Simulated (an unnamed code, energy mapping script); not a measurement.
# CrI2 in a distorted CdI2 structure: exchange couplings from total energies, part 2 of 2

How strongly do the moments of CrI2 in a distorted CdI2 structure couple under PBE+25 % on-site EXX? The plan is to run several orders and fit a Heisenberg model.

PBE with 25 % exact exchange on Cr d, ortho-atomic projectors; plane waves, collinear spin, no spin–orbit coupling.

So far. Step 2 (Parallel start in cell A (6 atoms)): The run ends ferromagnetic.

### 3. Compensated +− start in cell A (6 atoms)

This order reverses 2 of the 4 neighbours at 4.05 Å and 2 of the 2 neighbours at 4.22 Å, counted for an average magnetic atom.

Input file input.yaml:

```yaml
crystal:
  lattice:
    - [4.050920958, -0.096700841, 0.050933383]
    - [-0.167589208, 7.209856341, 0.050933383]
    - [-1.857625668, -3.508056338, 6.58134481]
  atoms:
    - { symbol: Cr, position: [0.0, 0.0, 0.0], spin: 3.0 }
    - { symbol: Cr, position: [0.5, 0.5, 0.0], spin: -3.0 }
    - { symbol: I, position: [0.135866631, 0.461054022, 0.247295435] }
    - { symbol: I, position: [0.635866631, 0.961054022, 0.247295435] }
    - { symbol: I, position: [0.864133369, 0.538945978, 0.752704565] }
    - { symbol: I, position: [0.364133369, 0.038945978, 0.752704565] }
magnetization:
  spin_polarized: true
kpoints:
  mp_grid: { grid: [5, 3, 3] }
hamiltonian:
  xc: pbe
  hubbard:
    sites: [{ species: Cr, l: d, exx: { coeff: 0.25 } }]
    projectors: ortho-atomic
scf:
  occupations: { method: fermi_dirac, width: 0.05 }
output:
  eigenvalues: true
```

Started as:

```bash
$ dft run input.yaml --threads 4 --pin off --max-ram 8192MiB --backend cpu --events-out ev --progress --plain --runs-dir out
```

Numbers of over 12 decimals in the logs are rounded to 6 here.

What it wrote:

```text
[...]
Crystal: 6 atoms, lattice volume = 193.557 Å³
Basis set: ecut = 420 eV, 3779 PW (Γ)
Bands: 62, of which v1, the nominal top of the filled ones, is band 48 counted from 1 (47 counted from 0)
Symmetry: 2 space group operations
[...]
k-points: 23 of 45
[...]
Starting moments: Σ|m| = 6 μB on 2 of 6 sites
Starting magnetic order: antiferromagnet; a translation exchanges its spin sublattices: spin-degenerate at every k-point
[...]
SCF iter   1: F=—  HF=-36798.442133 eV  |F-HF|=—  |Δ(HF+E_count)|=         —  Δρ=3.46e-2 (↑3.46e-2 ↓3.46e-2)  dr2=5.96e0  dr2_m=1.57e0  M=0.000 μB ∫|m|=8.740 μB  β_m=1.00  ethr=3.10e-3  ⟨swp⟩=6.1  Hψ=10910  notcnv=0  defer=110
[...]
SCF iter  24: F=-36799.593076 eV  HF=-36799.593076 eV  |F-HF|=5.17e-9  |Δ(HF+E_count)|=   5.29e-8  Δρ=2.45e-6 (↑2.29e-6 ↓2.45e-6)  dr2=5.05e-8  dr2_m=2.68e-9  M=0.000 μB ∫|m|=8.382 μB  ethr=1.04e-10  ⟨swp⟩=10.9  Hψ=14062  notcnv=0
SCF 1 converged in 24 iterations: F = -36799.593076 eV  dr2 = 5.05e-8
[...]
SCF converged after 24 iterations
Magnetization: 0.0000 μB (48.0000 up, 48.0000 down)
Absolute magnetization: 8.3840 μB (∫|ρ↑−ρ↓|, with the PAW one-centre terms)
[...]
Per-site moments (μB) at R_I (Å): [(3.665409, 1.132566), (-3.665407, 1.132566), (0.027513, 1.132566), (-0.027513, 1.132566), (0.027513, 1.132566), (-0.027513, 1.132566)]
Free energy (F): -36799.593076 eV
[...]
Internal energy: -36799.593071 eV  (E = F + TS)
E sigma→0 (E₀):  -36799.593074 eV
Entropy (-TS):   -0.000005 eV (-0.001 meV/atom)
Fermi energy:    7.974313 eV
[...]
--- On-site exact exchange (per corrected site; eV) ---
[...]
E_x^HF=-41.904378  E_dc=-59.088647  alpha(E_x^HF-E_dc)=4.296067
[...]
E_x^HF=-41.904371  E_dc=-59.088630  alpha(E_x^HF-E_dc)=4.296065
--- Band table (eV; the first three rows and the last of 46) ---
  k-point 0 ↑: bands = [... 44 lower, 6.3539, 6.4738, 6.6318, 7.3487, 8.8279, 10.1840, 10.3851, 10.6855, ... 10 higher]
  k-point 1 ↑: bands = [... 44 lower, 6.0030, 6.3101, 6.3519, 7.4224, 8.8964, 10.1371, 10.6015, 10.7717, ... 10 higher]
  k-point 2 ↑: bands = [... 44 lower, 6.0951, 6.1814, 6.4666, 7.0274, 8.7684, 10.1624, 10.6550, 10.7599, ... 10 higher]
  k-point 22 ↓: bands = [... 44 lower, 5.4594, 5.8261, 5.9849, 7.2588, 8.9111, 10.2888, 10.7830, 10.9016, ... 10 higher]
Occupation matrices written to <dir>
```

Elapsed: 62 s, on 4 threads of Arm Neoverse V1, shared host; peak memory 1.7 GiB.

Spin moment in the sphere by atom:

| atom | spin moment in the sphere (μB) |
| --- | --- |
| Cr1 | 3.67 |
| Cr2 | -3.67 |
| I3 | 0.03 |
| I4 | -0.03 |
| I5 | 0.03 |
| I6 | -0.03 |

The run ends antiferromagnetic, 7.55 meV a magnetic atom above the parallel order of its cell, a difference that unlike orbital or electronic states can set, not exchange alone.

### 4. Run 3 (parallel; cell B, 6 atoms)

A new cell needs its own zero of energy.

This run holds the same structure in another cell (a 4.052 → 4.218 Å, b 7.212 → 6.920 Å, α 116.4 → 115.1°, β 102.7 → 105.9°, γ 92.7 → 90.0°).

input.yaml, the sections that differ from step 3:

```yaml
crystal:
  lattice:
    - [2.109255083, -3.653278591, 0.0]
    - [5.992586833, 3.459876909, 0.101866766]
    - [-3.966880751, 0.145222253, 6.58134481]
  atoms:
    - { symbol: Cr, position: [0.0, 0.0, 0.0], spin: 3.0 }
    - { symbol: Cr, position: [0.5, 0.5, 0.0], spin: 3.0 }
    - { symbol: I, position: [0.623647718, 0.298460326, 0.247295435] }
    - { symbol: I, position: [0.123647718, 0.798460326, 0.247295435] }
    - { symbol: I, position: [0.376352282, 0.701539674, 0.752704565] }
    - { symbol: I, position: [0.876352283, 0.201539674, 0.752704565] }
kpoints:
  mp_grid: { grid: [4, 3, 4] }
# magnetization, hamiltonian, scf, output: as in step 3
```

What it wrote:

```text
[...]
Crystal: 6 atoms, lattice volume = 193.557 Å³
Basis set: ecut = 420 eV, 3783 PW (Γ)
Bands: 62, of which v1, the nominal top of the filled ones, is band 48 counted from 1 (47 counted from 0)
Symmetry: 8 space group operations
[...]
k-points: 17 of 48
[...]
Starting moments: Σ|m| = 6 μB on 2 of 6 sites
[...]
k-point 0 ↑: bands = [... 44 lower, 5.2486, 5.5680, 5.7350, 6.3521, 6.4704, 6.6358, 7.2380, 7.5365, ... 10 higher]
  k-point 1 ↑: bands = [... 44 lower, 5.2234, 5.6690, 5.7538, 5.9620, 6.3498, 6.3848, 7.4052, 7.6297, ... 10 higher]
  k-point 2 ↑: bands = [... 44 lower, 5.2035, 5.3286, 5.7879, 5.8105, 6.2659, 6.3089, 7.5706, 7.7134, ... 10 higher]
  k-point 16 ↓: bands = [... 44 lower, 10.0844, 10.0879, 10.6920, 10.6950, 10.9623, 10.9968, 11.4332, 11.4773, ... 10 higher]
Occupation matrices written to <dir>
[key lines of the parts left out:]
SCF converged after 22 iterations
Magnetization: 8.0000 μB (52.0000 up, 44.0000 down)
Free energy (F): -36799.596580 eV
Fermi energy:    8.060520 eV
```

It took 66 s on 4 threads; peak memory 1.8 GiB; 4.3 min of CPU time.

The run ends ferromagnetic. For each magnetic atom its energy differs from the parallel run of the first cell by 5.80 meV, an error that one common reference would have brought in.

### 5. Compensated +− start in cell B (6 atoms)

This order reverses 4 of the 4 neighbours at 4.05 Å and 0 of the 2 neighbours at 4.22 Å, counted for an average magnetic atom.

input.yaml, as its differences from that of step 4:

```diff
@@ -7,3 +7,3 @@
     - { symbol: Cr, position: [0.0, 0.0, 0.0], spin: 3.0 }
-    - { symbol: Cr, position: [0.5, 0.5, 0.0], spin: 3.0 }
+    - { symbol: Cr, position: [0.5, 0.5, 0.0], spin: -3.0 }
     - { symbol: I, position: [0.623647718, 0.298460326, 0.247295435] }
```

What it wrote:

```text
[...]
Crystal: 6 atoms, lattice volume = 193.557 Å³
Basis set: ecut = 420 eV, 3783 PW (Γ)
Bands: 62, of which v1, the nominal top of the filled ones, is band 48 counted from 1 (47 counted from 0)
Symmetry: 4 space group operations
[...]
k-points: 17 of 48
[...]
Starting moments: Σ|m| = 6 μB on 2 of 6 sites
[...]
k-point 1 ↑: bands = [... 44 lower, 6.0783, 6.3537, 6.3931, 7.3133, 8.9612, 10.2206, 10.4578, 10.8305, ... 10 higher]
  k-point 2 ↑: bands = [... 44 lower, 6.1711, 6.2672, 6.3097, 7.4194, 8.9444, 10.2304, 10.4251, 10.8365, ... 10 higher]
  k-point 16 ↓: bands = [... 44 lower, 5.6575, 5.7513, 5.9645, 7.1564, 8.7919, 10.2684, 10.5881, 10.6706, ... 10 higher]
Occupation matrices written to <dir>
[key lines of the parts left out:]
SCF converged after 22 iterations
Magnetization: 0.0000 μB (48.0000 up, 48.0000 down)
Free energy (F): -36799.609267 eV
Fermi energy:    7.997061 eV
```

It took 63 s on 4 threads; peak memory 1.8 GiB.

The run ends antiferromagnetic, 6.35 meV a magnetic atom below the parallel order of its cell, a difference that unlike orbital or electronic states can set, not exchange alone.

### 6. The fit

Each energy difference is a sum of couplings weighted by the pairs that the order reverses. A few near shells are fitted to the differences by least squares. Energies are those extrapolated to zero occupation width, not the free energies F.

The orders side by side; each is measured from the parallel order in the same cell and on the same mesh:

| order | atoms | energy (meV a magnetic atom) | moments (μB) | moments kept as typed | opposed neighbours at 4.05, 4.22 Å |
| --- | --- | --- | --- | --- | --- |
| parallel in cell A | 6 | 0.00 | 3.69 | yes | 0, 0 |
| compensated +− in cell A | 6 | 7.55 | 3.67 | yes | 2, 2 |
| parallel in cell B | 6 | 0.00 | 3.69 | yes | 0, 0 |
| compensated +− in cell B | 6 | -6.35 | 3.67 | yes | 4, 0 |

The Heisenberg fit (each pair counts twice, positive J is ferromagnetic):

| pair | distance (Å) | neighbours | J (meV) |
| --- | --- | --- | --- |
| Cr–Cr | 4.05 | 4 | -0.794 |
| Cr–Cr | 4.22 | 2 | 2.68 |

### 7. Summary of results

```json
{
  "couplings": "not to be trusted"
}
```

What this shows: The warning signs here (open shells started apart; the parallel runs differ by 5.8 meV between cells, so mesh or basis is not converged) can come from unlike orbital states, and these open shells were not started from one set of occupation matrices, so the fitted couplings are not taken as the crystal's. The cell was built from a prototype and relaxed; a distortion that needs a larger cell, or another structure that the compound may prefer, is not captured.

[Logs and program files are shortened in this print: banners, set-up blocks, solver, clock and traceback lines can be left out without a mark of their own.]

[Logs are printed without paths, hosts, clocks, repeated set-up lines and the standing remarks that a program may print on its own settings, such as how far it seeks lower states.]

[Hosts, paths, dates, database ids (printed as entryN), source tags and the programs' standing remarks are cut or masked in the printed files.]

[Where a cell is said to come from a database of computed structures, the database is the Materials Project.]
